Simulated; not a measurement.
**Y2ScSi6 (Y on 67 % of the Sc sites, one arrangement): spectral function in the small cell's zone**

How much of the parent's band structure survives the second element in Y2ScSi6 (Y on 67 % of the Sc sites, one arrangement)?

Main program and level: unnamed code; DFT, PBE, plane-wave PAW, default files, scalar-relativistic.

This is a report of a sequence of runs, with most program output left out.

The structure was built from a prototype and need not be the compound's stable phase.

## (1) The structure

The structure is orthorhombic, space group Immm (No. 71). The conventional cell has a = 6.545 Å, b = 8.078 Å, c = 11.336 Å, α = 90.00°, β = 90.00°, γ = 90.00°. Y has 12 Si at 2.97 Å nearest. Nearest to Sc lie 12 Si at 2.97 Å. Nearest to Y lie 12 Si at 2.97 Å. Si has 3 Si at 2.18 Å and 2 Sc at 2.97 Å and 4 Y at 2.97 Å nearest. Si has 3 Si at 2.18 Å and 4 Y at 2.97 Å and 2 Sc at 2.97 Å nearest. It derives from ScSi2. How the cell was made: substitutional alloy; site: Sc; solute: Y; fraction 0.6667; sites picked by the rule 'clustered', which a small cell need not show; lattice typed at the start. Farther neighbours are not listed.

Coordinates:

```xyz
18
Lattice="5.6681 3.2725 0.0000 5.6681 -3.2725 -4.0388 -5.6681 3.2725 -4.0388" Properties=species:S:1:pos:R:3 pbc="T T T"
Y     0.0000    0.0000   -4.0388
Sc    0.0000    0.0000    0.0000
Y    -1.8894    3.2725   -4.0388
Y     3.7788    0.0000   -4.0388
Sc    1.8894    3.2725   -4.0388
Y     7.5575    0.0000   -4.0388
Si    1.8894    1.0908   -2.0194
Si    1.8894    1.0908   -6.0581
Si    5.6681    1.0908   -6.0581
Si    5.6681    1.0908   -2.0194
Si   -1.8894    1.0908   -2.0194
Si   -1.8894    1.0908   -6.0581
Si    0.0000    2.1817   -2.0194
Si    0.0000    2.1817   -6.0581
Si    3.7788    2.1817   -6.0581
Si    3.7788    2.1817   -2.0194
Si    1.8894   -1.0908   -6.0581
Si    1.8894   -1.0908   -2.0194
```

## (2) Relaxation

Atoms near a foreign or missing neighbour move off the ideal sites, so they are relaxed first.

File input.yaml:

```yaml
crystal:
  lattice:
    - [5.668125, 3.2724934946, 0.0]
    - [5.668125, -3.2724934946, -4.03875]
    - [-5.668125, 3.2724934946, -4.03875]
  atoms:
    - { symbol: "Y", position: [0.0, 0.5, 0.5] }
    - { symbol: Sc, position: [0.0, 0.0, 0.0] }
    - { symbol: "Y", position: [0.3333333333, 0.1666666667, 0.8333333333] }
    - { symbol: "Y", position: [0.3333333333, 0.6666666667, 0.3333333333] }
    - { symbol: Sc, position: [0.6666666667, 0.3333333333, 0.6666666667] }
    - { symbol: "Y", position: [0.6666666667, 0.8333333333, 0.1666666667] }
    - { symbol: Si, position: [0.3333333333, 0.25, 0.25] }
    - { symbol: Si, position: [0.3333333333, 0.75, 0.75] }
    - { symbol: Si, position: [0.6666666667, 0.9166666667, 0.5833333333] }
    - { symbol: Si, position: [0.6666666667, 0.4166666667, 0.0833333333] }
    - { symbol: Si, position: [0.0, 0.0833333334, 0.4166666666] }
    - { symbol: Si, position: [0.0, 0.5833333333, 0.9166666667] }
    - { symbol: Si, position: [0.3333333333, 0.0833333333, 0.4166666667] }
    - { symbol: Si, position: [0.3333333333, 0.5833333333, 0.9166666667] }
    - { symbol: Si, position: [0.6666666667, 0.75, 0.75] }
    - { symbol: Si, position: [0.6666666667, 0.25, 0.25] }
    - { symbol: Si, position: [0.0, 0.9166666667, 0.5833333333] }
    - { symbol: Si, position: [0.0, 0.4166666666, 0.0833333333] }
kpoints:
  mp_grid: { grid: [6, 6, 6] }
scf:
  occupations: { method: fermi_dirac, width: 0.05 }
  n_extra_bands: 20
hamiltonian:
  xc: pbe
  pseudopotentials: { kind: paw }
output:
  forces: true
relax:
  f_tol: 0.04
  max_steps: 40
```

Launch:

```console
$ dft run input.yaml --threads 4 --pin off --max-ram 12288MiB --backend cpu --events-out ev --progress --plain --runs-dir out
```

It took 76 s on 4 threads of Arm Neoverse V1, shared host; peak memory 1.4 GiB; 5 min of CPU time.

The steps of the relaxation:

```
step  energy less that of the first step (eV)  largest force component (eV/Å)
   1                                   0.0000                          0.3502
   2                                  -0.0479                          0.1292
   3                                  -0.0607                          0.0667
   4                                  -0.0691                          0.0100
```

Forces are held to the 8 operations that the run works with; a distortion that breaks them can't arise in this run.

The atoms that moved most (Å):

```
atom      dx      dy      dz  length
Si17  -0.004  -0.003  -0.094   0.094
 Si9   0.004   0.003  -0.094   0.094
Si10   0.004   0.003   0.094   0.094
Si18  -0.004  -0.003   0.094   0.094
  Y1   0.008  -0.014   0.000   0.017
  Y6  -0.008   0.014   0.000   0.017
Si14   0.004  -0.001  -0.016   0.016
Si13   0.004  -0.001   0.016   0.016
```

Numbers from this step:

```
free energy             : -27301.6660 eV
energy at zero smearing : -27301.6275 eV
smearing term TS        : 0.07703 eV
Fermi energy            : 12.37 eV
symmetry operations     : 8
```

The relaxation ends 3.8 meV an atom lower, with a largest force component of 0.0100 eV/Å.

## (3) Effective bands

The supercell folds the bands of 6 small cells together. Projecting each state on the small cell's wave vectors undoes that and gives the initial-state part of what angle-resolved photoemission maps, without matrix elements.

File input.yaml:

```yaml
crystal:
  lattice:
    - [5.668125, 3.2724934946, 0.0]
    - [5.668125, -3.2724934946, -4.03875]
    - [-5.668125, 3.2724934946, -4.03875]
  atoms:
    - { symbol: "Y", position: [-0.0014768836, 0.5014768836, 0.4985231164] }
    - { symbol: Sc, position: [0.0009325328, -0.0009325328, 0.0009325328] }
    - { symbol: "Y", position: [0.3333333333, 0.1666666667, 0.8333333333] }
    - { symbol: "Y", position: [0.3333333333, 0.6666666667, 0.3333333333] }
    - { symbol: Sc, position: [0.6657341339, 0.3342658661, 0.6657341339] }
    - { symbol: "Y", position: [0.6681435502, 0.8318564498, 0.1681435502] }
    - { symbol: Si, position: [0.3332187887, 0.251673078, 0.2522075749] }
    - { symbol: Si, position: [0.3332187887, 0.7477924251, 0.748326922] }
    - { symbol: Si, position: [0.6674395737, 0.9282487667, 0.5949154334] }
    - { symbol: Si, position: [0.6674395737, 0.4050845666, 0.0717512333] }
    - { symbol: Si, position: [-0.0006490416, 0.0816602554, 0.4144590917] }
    - { symbol: Si, position: [-0.0006490416, 0.5855409083, 0.9183397446] }
    - { symbol: Si, position: [0.333447878, 0.0816602554, 0.4144590917] }
    - { symbol: Si, position: [0.333447878, 0.5855409083, 0.9183397446] }
    - { symbol: Si, position: [0.6673157083, 0.7477924251, 0.748326922] }
    - { symbol: Si, position: [0.6673157083, 0.251673078, 0.2522075749] }
    - { symbol: Si, position: [-0.0007729071, 0.9282487667, 0.5949154334] }
    - { symbol: Si, position: [-0.0007729071, 0.4050845666, 0.0717512333] }
kpoints:
  mp_grid: { grid: [6, 6, 6] }
scf:
  occupations: { method: fermi_dirac, width: 0.05 }
  n_extra_bands: 20
hamiltonian:
  xc: pbe
  pseudopotentials: { kind: paw }
output:
  forces: true
  stress: true
  efg: { contact_densities: true }
  dos:
    projected:
      site_lists:
        Y1: [0, 5]
        Sc2: [1, 4]
        Y3: [2]
        Y4: [3]
        Si7: [6, 7, 10, 11, 12, 13, 14, 15]
        Si9: [8, 9, 16, 17]
    de: 0.05
    e_range: [-30, 12]
    method: { smearing: { sigma: 0.1, scheme: gaussian } }
  eigenstates:
    kpoints:
      - [0.0, 0.0, 0.0]
      - [0.125, 0.0625, -0.0625]
      - [0.25, 0.125, -0.125]
      - [0.375, 0.1875, -0.1875]
      - [0.5, 0.25, -0.25]
      - [-0.375, 0.3125, -0.3125]
      # [... 30 more points ...]
      - [-7.5e-07, -0.375, 0.375]
      - [-1.0e-06, -0.5, -0.5]
    e_range: [-9.0, 4.0]
    unfold: { supercell_matrix: [[2, 1, 0], [1, -1, -1], [-1, 1, -1]] }
```

Wall time 47 s (4 threads); peak memory 1.4 GiB; 3.1 min of CPU time.

Numbers from this step:

* pressure: 16.15 GPa
* zero of energy: Fermi level
* share of occupied states in no projected shell: 0.0116 of the occupied states in the window
* DOS at the Fermi level: 9.390 states/eV/cell

A(k,E), total over k along the path and E. Zero: Fermi level.

Ten even steps from '0' (0.00 eV⁻¹) to '9' (4.33 eV⁻¹), each cell a mean:
```
322334541111232246100132433222
576313332111114641202523311231
345551122200213330435102200022
530253203410166653392133000021
333213200343531246415610000000
001000112022100002500141122200
000000010004100001362543211000
000000040021210000015211000000
122000002110023211000001100000
211220111400000220000000200000
000013202220000000167400020000
854333330013334586610320011246
243310000000003423000021004521
010123200000021100000012321000
000000110000211001100011153200
002000000001101000200001200110
000000020002020000010004100013
000200001020000000021131000000
000000002310100000002200200000
000110000001100000000000010000
000010000002000000000000010000
000010000020000000000000003310
```
Columns: k along the path (Å⁻¹) from 0 to 4.91 (not evenly spaced); rows upwards: E (eV) from -8.7 to 2.68.

Peaks of A(k,E) at the labelled points: for each region the eleven nearest the zero at most, each over 6 % of that point's highest, and the highest may be left out; weight and spread sum the levels within three half widths or 0.3 eV, so near peaks share levels. Peaks of the spectral function, the first 40 of 44 rows:

```
point  weight on  E (eV)  A (1/eV)  weight near the peak  rms spread of levels (eV)
    Γ      total   -3.44     8.641                 2.985                      0.083
    Γ      total    -3.3     5.659                 2.936                      0.074
    Γ      total   -2.04     3.928                  0.98                       0.02
    Γ      total    0.38     4.064                 1.012                       0.04
    Γ      total    1.12     6.994                 1.977                       0.05
    Γ      total    2.06     6.231                  1.66                      0.046
    Γ      total    2.66     2.855                 0.813                      0.052
    M      total    -4.3     3.899                  0.97                          0
    M      total   -3.34     4.045                 1.019                      0.026
    M      total   -2.74     3.997                 0.985                      0.005
    M      total    0.38     4.105                 1.058                      0.026
    M      total    1.04     3.764                 0.953                      0.031
    M      total     1.9      0.62                 0.096                      0.062
    M      total    2.28       3.8                 0.904                      0.003
    M      total    2.62     3.805                 0.902                      0.016
    K      total      -7     3.896                 0.985                      0.007
    K      total   -2.34     6.351                 1.967                      0.039
    K      total    0.82     5.655                 1.895                       0.06
    K      total    1.36     2.273                 0.875                        0.1
    K      total     1.5     2.058                 0.963                      0.114
    K      total    2.26     0.384                 0.188                      0.146
    K      total    2.44     0.501                  0.19                      0.134
    A      total    -6.8     3.898                 0.984                      0.005
    A      total   -2.68     7.841                  1.99                      0.005
    A      total   -1.02      7.75                 1.949                      0.016
    A      total    0.48     7.406                 1.902                      0.018
    A      total    1.54     4.143                 1.006                       0.02
    A      total     1.9     3.429                 0.822                      0.032
    L      total   -8.48     3.917                 0.985                          0
    L      total    -4.9     3.367                 0.995                      0.061
    L      total   -3.68      6.75                 1.955                      0.042
    L      total   -0.34       3.9                 0.982                          0
    L      total    2.06     1.131                 0.783                       0.09
    L      total    2.26     2.519                 0.786                      0.091
    L      total    2.66     1.657                 0.508                      0.055
    H      total   -5.98     2.304                 0.983                      0.087
    H      total   -5.82     2.312                 0.983                      0.087
    H      total   -3.44     4.173                  1.94                      0.124
    H      total    -3.2     4.202                  1.94                      0.124
    H      total    0.76     1.416                 0.385                      0.097
```

The DOS has structure finer than the step of the table below, so its rows give means over 2 eV, whole bins alone (the curve runs from -30.0 to 2.42 eV). Peaks (eV: height): total -28.5: 62.0, -22.6: 79.8; Si 3p -5.3: 6.86, -4.9: 7.30, -3.4: 8.75, -0.2: 3.56; Si 3s -12.2: 3.01, -11.7: 2.76, -10.7: 3.46, -8.7: 2.15; Y 4d -2.3: 2.66, -1.6: 3.60, 1.4: 4.43, 2.2: 4.83; Sc 3d -1.6: 1.71, 2.0: 6.19.

* holds the states left over by the projection beside any projected weight of its own, shared among the starred shells. The DOS by E, zero at the Fermi level; means over each step; 7 of 11 lines; values in states/eV/cell:

```
E (eV)   total    Si 3p    Si 3s     Y 4d    Sc 3d   Y 5p*     Y 5s
   -28    6.00   0.0614  0.00719  0.00548   3.1e-4       0  0.00319
   -26       0        0        0        0        0       0        0
   -24  5.0e-4   1.8e-5   8.3e-6        0        0       0        0
   -22    12.0    0.296   0.0544   0.0206  0.00496       0   0.0132
   -20       0        0        0        0        0       0        0
   -18       0        0        0        0        0       0        0
   -16       0        0        0        0        0       0        0
   -14   0.104  0.00313   0.0660  0.00130   2.8e-4  5.5e-4   0.0222
   -12    3.43    0.633     2.16    0.179   0.0374  0.0813    0.220
   -10    3.12     1.01     1.62    0.290   0.0711  0.0557   0.0321
    -8    3.26     1.65     1.20    0.252   0.0692  0.0447   0.0202
    -6    5.11     3.77    0.507    0.378    0.116  0.0648    0.165
    -4    9.19     7.07    0.164     1.11    0.411   0.165    0.154
    -2    5.17     2.03    0.176     1.88    0.815   0.144   0.0464
     0    7.77     2.55    0.924     1.94     1.47   0.439    0.115
```

Simulated valence spectra by photon energy, shown to 13 eV, since a deeper line would dwarf them at some energies; the 100 % can be that line's tail at the edge; this run's widths, added to any smearing of the DOS itself: Gaussian 0.3 eV, Lorentzian 0.2 eV plus 0.08 an eV of depth. Table of intensity by binding energy, zero at the Fermi level; values in % of the maximum within 13 eV:

```
binding energy (eV)  21.2 eV  100 eV  900 eV  1486.7 eV  5950 eV
               -1.0     3.68    4.27    6.09       6.18     4.40
               -0.5     8.26    8.94    11.0       10.7     7.12
                0.0     60.2    62.4    66.3       62.0     38.2
                0.5     80.9    85.8    93.3       88.0     56.3
                1.0     72.8    62.2    68.5       61.4     31.9
                1.5     94.9    70.2    80.2       68.9     28.6
                2.0     91.6    69.4    80.2       68.6     27.8
                2.5     78.4    67.6    74.1       63.0     25.3
                3.0     70.1    79.7    75.3       62.4     23.7
                3.5     68.7    99.7    88.0       72.5     28.9
                4.0     48.3    89.7    76.9       64.7     30.8
                4.5     39.6    85.2    73.0       63.0     34.2
                5.0     35.2    78.4    71.1       63.6     38.9
                5.5     27.8    65.8    62.8       58.0     39.2
                6.0     21.2    52.5    54.4       52.3     38.8
                6.5     16.9    41.4    48.5       48.8     39.3
                7.0     13.4    32.9    43.8       45.9     39.1
                7.5     13.5    33.7    48.9       52.6     46.5
                8.0     13.9    35.7    54.2       59.2     53.6
                8.5     15.2    39.8    62.4       68.6     63.2
                9.0     14.1    36.5    59.8       66.4     62.0
                9.5     11.2    29.2    51.5       58.0     55.2
               10.0     12.0    32.0    60.0       68.5     66.5
               10.5     15.0    41.6    79.9       91.8     90.4
               11.0     12.5    43.7    86.3       99.9     99.9
               11.5        -    39.8    81.7       95.7     97.9
               12.0        -    34.0    73.2       86.9     91.1
               12.5        -    25.5    58.2       70.0     74.6
```

Maxima picked by a test of local sharpness, so broad peaks and shoulders can be missing; peaks within 0.45 eV of a curve's cut are left out. Valence peaks, by row:

```
photon energy (eV)  binding energy (eV)  height (% of the maximum within 13 eV)  main shell  its share (%)
              21.2                 10.6                                   15.12        Y 4d          63.95
              21.2                 8.65                                   15.35        Y 4d          61.25
              21.2                 3.25                                   73.83        Y 4d          71.51
              21.2                 1.65                                     100        Y 4d          75.87
              21.2                 0.25                                    87.6        Y 4d          67.52
               100                28.45                                    84.1       Sc 3p          98.07
               100                 22.6                                   39.79        Y 4p          83.47
               100                10.85                                   44.12       Si 3s          62.66
               100                  8.6                                   40.12       Si 3p           45.2
               100                 3.45                                     100       Si 3p          70.67
               100                 2.15                                   70.02       Sc 3d          51.65
               100                 1.65                                   73.31       Sc 3d          58.61
               100                 0.25                                    92.6       Sc 3d           50.8
               900                28.45                                   295.2       Sc 3p          93.05
               900                22.55                                   693.5        Y 4p          97.85
               900                 10.9                                   86.49       Si 3s          73.46
               900                 8.65                                   63.45       Si 3s          63.58
               900                 3.45                                   88.55       Si 3p          45.15
               900                 1.65                                   84.46        Y 4d          65.96
               900                  0.3                                     100        Y 4d          43.21
              1487                28.45                                   280.7       Sc 3p          90.04
              1487                22.55                                   948.1        Y 4p          98.53
              1487                10.95                                     100       Si 3s          77.85
              1487                  8.7                                      70       Si 3s          70.63
              1487                  4.9                                   63.85       Si 3p          40.04
              1487                 3.45                                   72.84        Y 4d          42.17
              1487                 1.65                                   72.34        Y 4d          64.41
              1487                  0.3                                   94.24       Si 3s          39.13
              5950                 28.4                                   126.8       Sc 3p          76.61
              5950                22.55                                   987.8        Y 4p          99.32
              5950                11.05                                     100       Si 3s          84.81
              5950                  8.7                                   64.82       Si 3s          83.27
              5950                 6.35                                   39.65       Si 3s          63.61
              5950                 5.25                                   39.82       Si 3s          48.06
              5950                 1.65                                   29.53        Y 4d           37.8
              5950                  0.3                                   59.97       Si 3s          67.13
```

(Continued in part 2 of 3.)

[Logs are printed without paths, hosts, clocks, repeated set-up lines and the standing remarks that a program may print on its own settings, such as how far it seeks lower states.]

[Hosts, paths, dates, database ids (printed as entryN), source tags and the programs' standing remarks are cut or masked in the printed files.]

[Maps of the electrostatic potential energy from the program leave out the sawtooth potential of an applied field or a dipole correction, so their vacuum need not be flat; work functions include it.]
